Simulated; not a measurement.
# Re(0001) / 5.0 Å vacuum / Zn(0001) under bias

Do two unlike metals across vacuum rectify? Test case: Re(0001) / 5.0 Å vacuum / Zn(0001).

Calculated with an electronic-structure code; plane-wave DFT, PBE, PAW files; density and current solved under bias between two reservoirs (Landauer), atoms on ideal sites; PAW set soft_1.

### Step 1. Set-up

The cell holds 22 atoms: 11 Re and 11 Zn. Its edges and angles: a = 2.761 Å, b = 2.761 Å, c = 64.334 Å, α = 90.0°, β = 90.0°, γ = 120.0°. It derives from Re and Zn. Regions: left lead, 11 atoms (11 Re); right lead, 11 atoms (11 Zn). Vacuum lies along c.

### Step 2. Current against voltage

The density is solved on a 8×8 mesh with one point along the slab's normal, since vacuum closes the cell; the transmission takes a finer 18×18 mesh, because tunnelling weighs small parts of the zone. The current is taken at 300 K, and the energy step of 0.036 eV resolves that Fermi function; the density is filled with the wider smearing of 0.1 eV, which the coarser mesh needs. The outer part of each lead acts as a reservoir. Both signs of the bias are run because the two electrodes differ.

Input file input.yaml:

```yaml
crystal:
  lattice:
    - [2.7608, 0.0, 0.0]
    - [-1.3804, 2.3909229348, 0.0]
    - [0.0, 0.0, 64.334313261]
  atoms:
    - { symbol: Re, position: [0.3333333333, 0.6666666667, 0.1088066328] }
    - { symbol: Re, position: [0.6666666667, 0.3333333333, 0.1434553278] }
    - { symbol: Re, position: [0.3333333333, 0.6666666667, 0.1781040229] }
    - { symbol: Re, position: [0.6666666667, 0.3333333333, 0.2127527179] }
    - { symbol: Re, position: [0.3333333333, 0.6666666667, 0.2474014129] }
    - { symbol: Re, position: [0.6666666667, 0.3333333333, 0.2820501079] }
    - { symbol: Re, position: [0.3333333333, 0.6666666667, 0.316698803] }
    - { symbol: Re, position: [0.6666666667, 0.3333333333, 0.351347498] }
    - { symbol: Re, position: [0.3333333333, 0.6666666667, 0.385996193] }
    - { symbol: Re, position: [0.6666666667, 0.3333333333, 0.4206448881] }
    - { symbol: Re, position: [0.3333333333, 0.6666666667, 0.4552935831] }
    - { symbol: Zn, position: [0.3333333333, 0.6666666667, 0.5330126065] }
    - { symbol: Zn, position: [0.6666666667, 0.3333333333, 0.5688306826] }
    - { symbol: Zn, position: [0.3333333333, 0.6666666667, 0.6046487587] }
    - { symbol: Zn, position: [0.6666666667, 0.3333333333, 0.6404668347] }
    - { symbol: Zn, position: [0.3333333333, 0.6666666667, 0.6762849108] }
    - { symbol: Zn, position: [0.6666666667, 0.3333333333, 0.7121029869] }
    - { symbol: Zn, position: [0.3333333333, 0.6666666667, 0.7479210629] }
    - { symbol: Zn, position: [0.6666666667, 0.3333333333, 0.783739139] }
    - { symbol: Zn, position: [0.3333333333, 0.6666666667, 0.8195572151] }
    - { symbol: Zn, position: [0.6666666667, 0.3333333333, 0.8553752911] }
    - { symbol: Zn, position: [0.3333333333, 0.6666666667, 0.8911933672] }
kpoints:
  mp_grid: { grid: [8, 8, 1] }
hamiltonian:
  xc: pbe
  pseudopotentials: { kind: paw, paw: { folder: soft_1 } }
scf:
  occupations: { method: fermi_dirac, width: 0.1 }
  max_iter: 80
output:
  current_voltage:
    leads: [[4, 6], [15, 17]]
    bias: [0.5, -0.5, 1.0, -1.0]
    kmesh: [18, 18]
    de: 0.036
    electrode_ends: [10, 11]
  write_potential: true
  write_density: true
  volumetric_format: npy
  elf: true
```

The run is started by

```sh
> dft run input.yaml --threads 4 --pin off --max-ram 15360MiB --backend cpu --events-out ev --progress --plain --runs-dir out
```

Numbers of over 12 decimals in the logs are rounded to 6 here.

The log of the run:

```text
Engine: dft, aarch64-unknown-linux-gnu
Pseudopotentials: kind: paw
Pseudopotential: Re, paw, valence charge 15, recommended cutoff 420 eV (normal), soft_1/Re.paw
Pseudopotential: Zn, paw, valence charge 12, recommended cutoff 420 eV (normal), soft_1/Zn.paw
Functional definition: PBE
  parameter kappa = 0.804
  parameter beta = 0.066725
  exchange = pbe_x(kappa = kappa, mu = beta*pi^2/3)
  correlation = pbe_c(beta = beta)
Crystal: 22 atoms, lattice volume = 424.662 Å³
Basis set: ecut = 420 eV, 8285 PW (Γ)
Bands: 179, of which v1, the nominal top of the filled ones, is band 149 counted from 1 (148 counted from 0)
Symmetry: 6 space group operations
Space group: P3m1 (ITA 156), of the structure as read, at distance tolerance 7.5e-5 Å
k-points: 10 of 64 (time reversal used)
Non-local potential: Re, projectors of the file, l = 0: 3, l = 1: 2, l = 2: 2, l = 3: 1
Non-local potential: Zn, projectors of the file, l = 0: 2, l = 1: 2, l = 2: 3, l = 3: 1
PAW form: soft (Blöchl's): semilocal exchange-correlation on the pseudo side does not see the compensation charge
PAW one-centre angular grid: Re, 590 points (default); XC on 64 Gauss nodes
PAW one-centre angular grid: Zn, 590 points (default); XC on 64 Gauss nodes
Initial wavefunctions: pseudopotential atomic-orbital guess
Functional: x = pbe(κ = 0.804, μ = 0.219515), c = pbe(β = 0.066725)
SCF iter   1: F=—  HF=-156086.750784 eV  |F-HF|=—  |Δ(HF+E_count)|=         —  Δρ=7.01e-2  dr2=6.57e3  ethr=3.10e-3  ⟨swp⟩=7.8  Hψ=8266  notcnv=0  defer=5
preconditioner: auto → LDOS  [metal: Δε(μ)=0.010 eV  Ē_g=6.738 eV  σ=0.100 eV  W_gap=0.03  n_scr=52 (ndim 8)  ℏωp=26.1 eV  f_vac=0.195  D(μ)=12.12/eV (n_scr^D=46)  β→1.0]
SCF iter   2: F=—  HF=-156073.388941 eV  |F-HF|=—  |Δ(HF+E_count)|=    1.34e1  Δρ=6.14e-2  dr2=3.39e1  ethr=3.10e-3  ⟨swp⟩=3.2  Hψ=3909  notcnv=0  defer=61
SCF iter   3: F=—  HF=-156071.125968 eV  |F-HF|=—  |Δ(HF+E_count)|=    2.26e0  Δρ=4.68e-2  dr2=3.72e1  ethr=3.10e-3  ⟨swp⟩=3.7  Hψ=4356  notcnv=0  defer=62
SCF iter   4: F=—  HF=-156069.156632 eV  |F-HF|=—  |Δ(HF+E_count)|=    1.97e0  Δρ=1.29e-2  dr2=7.42e-1  ethr=3.10e-3  ⟨swp⟩=2.0  Hψ=3303  notcnv=0  defer=61
SCF iter   5: F=—  HF=-156069.033179 eV  |F-HF|=—  |Δ(HF+E_count)|=   1.23e-1  Δρ=2.07e-3  dr2=7.38e-2  ethr=2.50e-4  ⟨swp⟩=2.4  Hψ=3436  notcnv=0  defer=62
SCF iter   6: F=—  HF=-156069.033512 eV  |F-HF|=—  |Δ(HF+E_count)|=   3.33e-4  Δρ=9.80e-4  dr2=6.71e-3  ethr=2.48e-5  ⟨swp⟩=1.9  Hψ=2264  notcnv=0  defer=62
SCF iter   7: F=—  HF=-156069.033480 eV  |F-HF|=—  |Δ(HF+E_count)|=   3.19e-5  Δρ=3.62e-4  dr2=3.23e-4  ethr=2.26e-6  ⟨swp⟩=2.0  Hψ=2755  notcnv=0  defer=62
SCF iter   8: F=—  HF=-156069.033453 eV  |F-HF|=—  |Δ(HF+E_count)|=   2.69e-5  Δρ=1.34e-4  dr2=6.29e-5  ethr=1.09e-7  ⟨swp⟩=2.9  Hψ=3247  notcnv=0  defer=62
SCF iter   9: F=—  HF=-156069.034176 eV  |F-HF|=—  |Δ(HF+E_count)|=   7.22e-4  Δρ=3.89e-5  dr2=9.30e-6  ethr=2.12e-8  ⟨swp⟩=2.0  Hψ=2705  notcnv=0  defer=62
SCF iter  10: F=—  HF=-156069.034178 eV  |F-HF|=—  |Δ(HF+E_count)|=   2.41e-6  Δρ=1.39e-5  dr2=1.50e-6  ethr=3.13e-9  ⟨swp⟩=2.0  Hψ=2676  notcnv=0  defer=62
SCF iter  11: F=—  HF=-156069.034179 eV  |F-HF|=—  |Δ(HF+E_count)|=   3.30e-7  Δρ=7.42e-6  dr2=2.74e-7  ethr=5.04e-10  ⟨swp⟩=2.0  Hψ=2806  notcnv=0  defer=62
SCF iter  12: F=-156069.034179 eV  HF=-156069.034179 eV  |F-HF|=3.07e-8  |Δ(HF+E_count)|=   1.88e-8  Δρ=3.37e-6  dr2=4.37e-8  ethr=3.37e-11  ⟨swp⟩=14.2  Hψ=7831  notcnv=0
SCF 1 converged in 12 iterations: F = -156069.034179 eV  dr2 = 4.37e-8
  greatest PAW one-centre occupation: 1.000 electrons in one spin orbital (limit 2), on the Re atom at site 6 (counted from 0), in its partial waves of l = 0
bias +0 V, iteration  1: dr2 3.31e-1 eV, mean Fermi level 12.4522 eV
bias +0 V, iteration  2: dr2 3.87e-3 eV, mean Fermi level 12.4568 eV
bias +0 V, iteration  3: dr2 1.43e-3 eV, mean Fermi level 12.4584 eV
bias +0 V, iteration  4: dr2 1.38e-4 eV, mean Fermi level 12.4582 eV
bias +0 V, iteration  5: dr2 1.68e-5 eV, mean Fermi level 12.4583 eV
bias +0 V, iteration  6: dr2 1.87e-6 eV, mean Fermi level 12.4583 eV
bias +0 V, iteration  7: dr2 1.60e-7 eV, mean Fermi level 12.4583 eV
bias +0 V, iteration  8: dr2 1.29e-8 eV, mean Fermi level 12.4583 eV
bias +0.5 V, iteration  1: dr2 1.18e2 eV, mean Fermi level 12.3272 eV
bias +0.5 V, iteration  2: dr2 4.80e0 eV, mean Fermi level 12.4362 eV
bias +0.5 V, iteration  3: dr2 1.66e-1 eV, mean Fermi level 12.4540 eV
bias +0.5 V, iteration  4: dr2 2.13e-2 eV, mean Fermi level 12.4588 eV
bias +0.5 V, iteration  5: dr2 4.76e-4 eV, mean Fermi level 12.4610 eV
bias +0.5 V, iteration  6: dr2 1.77e-5 eV, mean Fermi level 12.4613 eV
bias +0.5 V, iteration  7: dr2 7.60e-6 eV, mean Fermi level 12.4614 eV
bias +0.5 V, iteration  8: dr2 9.03e-7 eV, mean Fermi level 12.4614 eV
bias +0.5 V, iteration  9: dr2 2.15e-7 eV, mean Fermi level 12.4613 eV
bias +0.5 V, iteration 10: dr2 2.60e-8 eV, mean Fermi level 12.4613 eV
bias -0.5 V, iteration  1: dr2 1.18e-1 eV, mean Fermi level 12.4534 eV
bias -0.5 V, iteration  2: dr2 8.06e-3 eV, mean Fermi level 12.4549 eV
bias -0.5 V, iteration  3: dr2 8.07e-4 eV, mean Fermi level 12.4558 eV
bias -0.5 V, iteration  4: dr2 1.50e-4 eV, mean Fermi level 12.4562 eV
bias -0.5 V, iteration  5: dr2 3.48e-5 eV, mean Fermi level 12.4563 eV
bias -0.5 V, iteration  6: dr2 1.09e-5 eV, mean Fermi level 12.4564 eV
[...]
bias -1 V, iteration  2: dr2 2.93e-2 eV, mean Fermi level 12.4494 eV
bias -1 V, iteration  3: dr2 1.21e-3 eV, mean Fermi level 12.4526 eV
bias -1 V, iteration  4: dr2 4.04e-4 eV, mean Fermi level 12.4525 eV
bias -1 V, iteration  5: dr2 6.40e-5 eV, mean Fermi level 12.4529 eV
bias -1 V, iteration  6: dr2 1.91e-5 eV, mean Fermi level 12.4530 eV
bias -1 V, iteration  7: dr2 1.83e-6 eV, mean Fermi level 12.4530 eV
bias -1 V, iteration  8: dr2 2.56e-7 eV, mean Fermi level 12.4530 eV
bias -1 V, iteration  9: dr2 4.42e-8 eV, mean Fermi level 12.4530 eV
transmission: 152 of 1517 steps passed
transmission: 304 of 1517 steps passed
[...]
transmission: 1517 of 1517 steps passed
WARN: The output density's exchange-correlation potential varies sharply where the density is thin. Do not read a vacuum level from v_tot or v_xc, or from such a field of the output density. On a cell that repeats whose density bears no net charge and no dipole along the vacuum's axis use v_es (v_loc + v_h of the components); under efield.dipole_correction with no amplitude use v_es + v_field, which holds any externa [...]
SCF converged after 12 iterations
Free energy (F): -156069.034179 eV
Harris-Foulkes:  -156069.034179 eV  (|F-HF|=3.07e-8)
Internal energy: -156068.608399 eV  (E = F + TS)
E sigma→0 (E₀):  -156068.821289 eV
Entropy (-TS):   -0.425780 eV (-19.354 meV/atom)
Fermi energy:    12.441069 eV
--- Per-component energies (eV) ---
  E_band       = -1945.437431
  E_kinetic    = 7359.385287
  E_local      = -452696.847295  (includes V_loc(G=0)·N_el)
  E_nonlocal   = 9873.615352
  E_hartree    = 221760.442967
  E_xc         = -4780.386666
  E_vxc        = -3746.356726  (∫ρ·V_xc dr)
  E_paw        = -116606.562590  (= ΣΔE_a)
  E_vpaw       = -6256.162943  (= ΣTr[D̂ρ^β])
  E_aug_tail   = -0.002302  (compensation charges beyond the density's cutoff)
  E_ewald      = 179021.746848
  E_smearing   = -0.425780  (= −TS)
  E_closure    = -0.000000  (closes the sum)
  Σ components = -156069.034179   (vs F -156069.034179, Δ=0.00e0)
--- Band table (eV; the first three rows and the last of 10) ---
  k-point 0: bands = [... 145 lower, 11.1998, 11.3696, 11.3696, 11.4714, 11.5130, 11.5130, 11.6482, 11.6482, ... 26 higher]
  k-point 1: bands = [... 145 lower, 11.3569, 11.4520, 11.5054, 11.5227, 11.6575, 11.6631, 11.8442, 11.8549, ... 26 higher]
  k-point 2: bands = [... 145 lower, 11.7403, 11.7934, 12.0466, 12.1901, 12.3246, 12.6209, 12.7953, 12.8364, ... 26 higher]
  k-point 9: bands = [... 145 lower, 12.3893, 12.3908, 12.5006, 12.5939, 12.9734, 13.4049, 13.5662, 13.6318, ... 26 higher]
--- Current–voltage curve ---
  leads      : [4, 6] from 7.00 to 29.29 and [15, 17] from 34.29 to 57.33 Å, reservoirs outside 21.19 and 42.67
  electrodes : end at 29.29 and 34.29 Å
  density    : 208 bands, filled at a thermal energy of 1.000e-1 eV; current at 300 K
  bias (V)   current (A)   every other point   every other energy   edges, levels   drop (V)   electrons moved   misfit (meV)   iterations
        +0      0.0000e0            0.0000e0             0.0000e0        0.0000e0     +0.000            0.00e0          121.7   8
      +0.5     1.7379e-6           1.4851e-6            1.7392e-6       8.1655e-9     +0.472           6.39e-3          121.1   10
      -0.5    -1.4847e-6          -1.5639e-6           -1.5131e-6      9.2453e-10     -0.471          -6.14e-3          116.4   9
        +1     4.2523e-6           3.8072e-6            4.2493e-6       1.3382e-8     +0.940           1.21e-2          119.4   9
        -1    -2.4479e-6          -2.8547e-6           -2.4242e-6       5.9128e-9     -0.943          -1.21e-2          119.7   9
  At 0 V the conductance is 1.8124e-6 S, 2.7456e13 S/m².
```

Wall time 14 min (4 threads of Arm Neoverse V1, shared host); peak memory 2.6 GiB.

This step gave:

- free energy: -156069.0342 eV
- energy at zero smearing: -156068.8213 eV
- Fermi energy: 12.44 eV
- conductance at 0 V: 2.75e13 S/m²
- conductance at 0 V per cell: 0.02339 G₀
- current at 0.5 V: 1.74e-6 A
- voltage drop at 0.5 V: 0.4724 V
- current at -0.5 V: -1.48e-6 A
- voltage drop at -0.5 V: -0.4710 V
- current at 1 V: 4.25e-6 A
- voltage drop at 1 V: 0.9398 V
- current at -1 V: -2.45e-6 A
- voltage drop at -1 V: -0.9431 V
- cell area: 6.601 Å²
- I/V at the lowest positive bias, per cell: 0.04486 G₀

Cell area 6.601 Å². Current through one cell, I against bias:

```csv
bias (V),"current through one cell, I (μA)"
-1.000,-2.45
-0.500,-1.48
0.000,0
0.500,1.74
1.000,4.25
```

Curves for up to five of the biases; the window between the two Fermi levels is ±V/2. The transmission per spin, zone mean by energy, zero at the mean Fermi level; read off at these points:

```csv
energy (eV),0 V,0.5 V,-0.5 V,1 V,-1 V
-0.792,-,-,-,0.0414,0.0216
-0.720,-,-,-,0.0534,0.0106
-0.648,-,-,-,0.0441,0.0120
-0.612,-,-,-,0.0384,0.0126
-0.540,-,0.0581,0.0396,0.0351,0.0163
-0.468,-,0.0650,0.0274,0.0359,0.0109
-0.396,-,0.0531,0.0268,0.0475,0.0161
-0.360,-,0.0585,0.0313,0.0517,0.0177
-0.288,0.0376,0.0582,0.0347,0.0729,0.0206
-0.216,0.0294,0.0637,0.0217,0.0835,0.0375
-0.144,0.0376,0.0525,0.0259,0.0694,0.0387
-0.108,0.0516,0.0555,0.0267,0.0628,0.0364
-0.036,0.0170,0.0394,0.0326,0.0674,0.0608
0.000,0.0195,0.0387,0.0451,0.0686,0.0372
0.036,0.0239,0.0323,0.0737,0.0648,0.0327
0.108,0.0301,0.0550,0.0457,0.0612,0.0284
0.144,0.0325,0.0535,0.0612,0.0536,0.0255
0.216,0.0565,0.0187,0.0316,0.0466,0.0384
0.252,0.0676,0.0252,0.0342,0.0367,0.0278
0.288,0.0652,0.0300,0.0333,0.0455,0.0268
0.360,-,0.0362,0.0342,0.0590,0.0271
0.396,-,0.0431,0.0570,0.0366,0.0307
0.468,-,0.0716,0.0306,0.0253,0.0598
0.540,-,0.0689,0.0316,0.0365,0.0441
0.612,-,-,-,0.0492,0.0420
0.648,-,-,-,0.0682,0.0328
0.720,-,-,-,0.0633,0.0298
0.792,-,-,-,0.0768,0.0380
```

Open channels of the leads at 0 V, zone mean against energy, zero at the Fermi level:

```csv
energy (eV),channels left,channels right
-0.288,1.40,0.855
-0.252,1.33,0.873
-0.216,1.49,0.873
-0.180,1.41,0.883
-0.144,1.41,0.892
-0.108,1.30,0.873
-0.072,1.32,0.892
-0.036,1.28,0.855
0.000,1.33,0.910
0.036,1.33,0.929
0.072,1.31,0.966
0.108,1.30,1.00
0.144,1.30,0.818
0.180,1.35,0.818
0.216,1.34,0.818
0.252,1.32,0.892
0.288,1.36,1.00
```

Hartree potential energy less that at 0 V, planar mean against z:

```csv
z (Å),0.5 V (eV),-0.5 V (eV),1 V (eV),-1 V (eV)
2.5,0.125,-0.130,0.254,-0.260
5.0,0.236,-0.236,0.474,-0.474
7.5,0.253,-0.252,0.505,-0.504
10.0,0.253,-0.252,0.506,-0.505
12.5,0.252,-0.251,0.505,-0.504
15.0,0.251,-0.250,0.501,-0.502
17.5,0.245,-0.244,0.489,-0.491
20.0,0.245,-0.245,0.485,-0.490
22.5,0.232,-0.230,0.459,-0.461
25.0,0.238,-0.228,0.466,-0.453
27.5,0.228,-0.210,0.456,-0.415
30.0,0.229,-0.221,0.450,-0.445
32.5,-0.120,0.133,-0.256,0.262
35.0,-0.236,0.233,-0.471,0.472
37.5,-0.233,0.226,-0.465,0.464
40.0,-0.237,0.234,-0.472,0.472
42.5,-0.233,0.235,-0.465,0.470
45.0,-0.233,0.237,-0.463,0.470
47.5,-0.239,0.237,-0.472,0.472
50.0,-0.245,0.239,-0.483,0.476
52.5,-0.247,0.242,-0.487,0.482
55.0,-0.246,0.242,-0.486,0.484
57.5,-0.246,0.245,-0.489,0.490
60.0,-0.196,0.187,-0.394,0.376
62.5,-0.0819,0.0716,-0.163,0.145
```

ELF in the ca plane at fractional y = 0.667, with atoms of Re and Zn within 0.2 Å of it. It is the smooth field of the valence electrons, not physical close to the nuclei.

Ten even steps from '0' (0.00) to '9' (0.70), each cell a mean:
```
54444543564344445554210013444333322222343333
55444543564344445554210013444333322222343333
44554444443454455333200013332223332223332222
46997455434555898521100013221012343334421002
48989546545647979821100012210002245555320001
48989546545647979821100012210002245555320001
46998455434555999521100013220012344344321001
44564454343454565332200013322222332223332222
```
Columns run along c (16.0 Å, from fractional 0.37 to 0.62 of the cell), rows up along a (2.8 Å). Atoms in or near the plane, at fractional coordinates: Re at (0.39, 0.33), Re at (0.46, 0.33), Zn at (0.53, 0.33), Zn at (0.60, 0.33).

Electrostatic potential energy in the ca plane at fractional y = 0.667, with atoms of Re and Zn within 0.2 Å of it. With pseudopotentials it is smooth inside the atoms' cores, unlike the true potential.

Values in eV, 5 rows by 16 columns, each cell a mean:
```
 11   9   5 -16   9   8  13  17  17  15  12  13   1   4  13  12
  2  -6   7  -6   8  -9   7  16  17  14   0  10   6   8   9   1
-26 -44   8   9   1 -52 -12  16  17   8 -41  -3  13  13 -10 -38
-31 -50   8  11  -1 -58 -16  15  17   6 -50  -7  13  13 -15 -46
 -6 -18   8   1   7 -23   2  16  17  13 -12   7  10  11   4  -9
```
Columns run along c (16.0 Å, from fractional 0.37 to 0.62 of the cell; values clipped at the 3rd and 97th percentile), rows up along a (2.8 Å). Atoms in or near the plane, at fractional coordinates: Re at (0.39, 0.33), Re at (0.46, 0.33), Zn at (0.53, 0.33), Zn at (0.60, 0.33).

Valence density in the ca plane at fractional y = 0.667, with atoms of Re and Zn within 0.2 Å of it. It is the smooth field of the valence electrons, not physical close to the nuclei.

Values in e/Å³, 5 rows by 16 columns, each cell a mean:
```
 0  0  1  1  0  0  0  0  0  0  0  0  0  0  0  0
 1  1  0  1  0  1  0  0  0  0  0  0  0  0  0  0
 3  4  0  0  1  5  1  0  0  0  8  1  0  0  2  8
 3  5  0  0  1  6  2  0  0  0 14  1  0  0  2 13
 1  2  0  1  0  2  1  0  0  0  1  0  0  0  0  1
```
Columns run along c (16.0 Å, from fractional 0.37 to 0.62 of the cell), rows up along a (2.8 Å). Atoms in or near the plane, at fractional coordinates: Re at (0.39, 0.33), Re at (0.46, 0.33), Zn at (0.53, 0.33), Zn at (0.60, 0.33).

The biased cycles converged, and the potential of a lead differs from one period to the next by at most 122 meV, more than the few hundredths of an eV wanted.

By hand: at 1 V the transmission averages 0.0554 per spin between −V/2 and V/2, so I ≈ G0 T V = 7.748×10⁻⁵ S × 0.0554 × 1 V = 4.3e-6 A, against 4.3e-6 A from the program's sum.

### Step 3. Slope of the curve

This step: plane-wave DFT, PBE, PAW files; density and current solved under bias between two reservoirs (Landauer), differences of the sweep; PAW set soft_1.

dI/dV by differences against bias:

```csv
bias (V),dI/dV by differences (G0 a cell)
-0.750,0.0249
-0.250,0.0383
0.250,0.0449
0.750,0.0649
```

Rectification, by row:

```csv
|V| (V),I(+V) / |I(-V)|
0.5,1.171
1,1.737
```

### Step 4. Outcome

| Quantity | Value |
| --- | --- |
| conductance at 0 V | 2.7e13 S/m² |
| current density at -1 V | -3.71e13 A/m² |
| current density at -0.5 V | -2.25e13 A/m² |
| current density at 0.5 V | 2.63e13 A/m² |
| current density at 1 V | 6.44e13 A/m² |
| voltage drop at 1 V | 0.940 V |

What this shows: The junction passes 6.4e13 A/m² at 1 V and has a conductance of 2.7e13 S/m² at 0 V. With 0.023 G0 per surface cell the junction is in the tunnelling regime. 94.0 % of the bias falls between the cuts in the two leads at 1 V, the rest at the reservoirs. From 0.5 to 1 V in size, I/V changes by a factor of 1.2 on the positive branch (superlinear) and 0.82 on the negative one (sublinear). The conductance at 0 V is 0.52 times I/V at 0.5 V: the 0 V transmission averaged over ±0.25 eV is 0.033; the step from there to 0.045 is the change of the transmission under bias. At ±1 V the current is 1.7 times larger when the lower lead has the higher Fermi level, and the half mesh gives the same sense (1.3). The leads' potential fails to repeat by up to 122 meV, more than the few hundredths of an eV wanted. On every other k-point the current differs by up to 17 % (at -1 V), so the mesh isn't converged. Spin-orbit coupling is left out, which matters for Re. Zn(0001) is stretched by 3.6 % in plane to fit Re(0001), at its own atomic volume.

[Logs are printed without paths, hosts, clocks, repeated set-up lines and the standing remarks that a program may print on its own settings, such as how far it seeks lower states.]

[Hosts, paths, dates, database ids (printed as entryN), source tags and the programs' standing remarks are cut or masked in the printed files.]
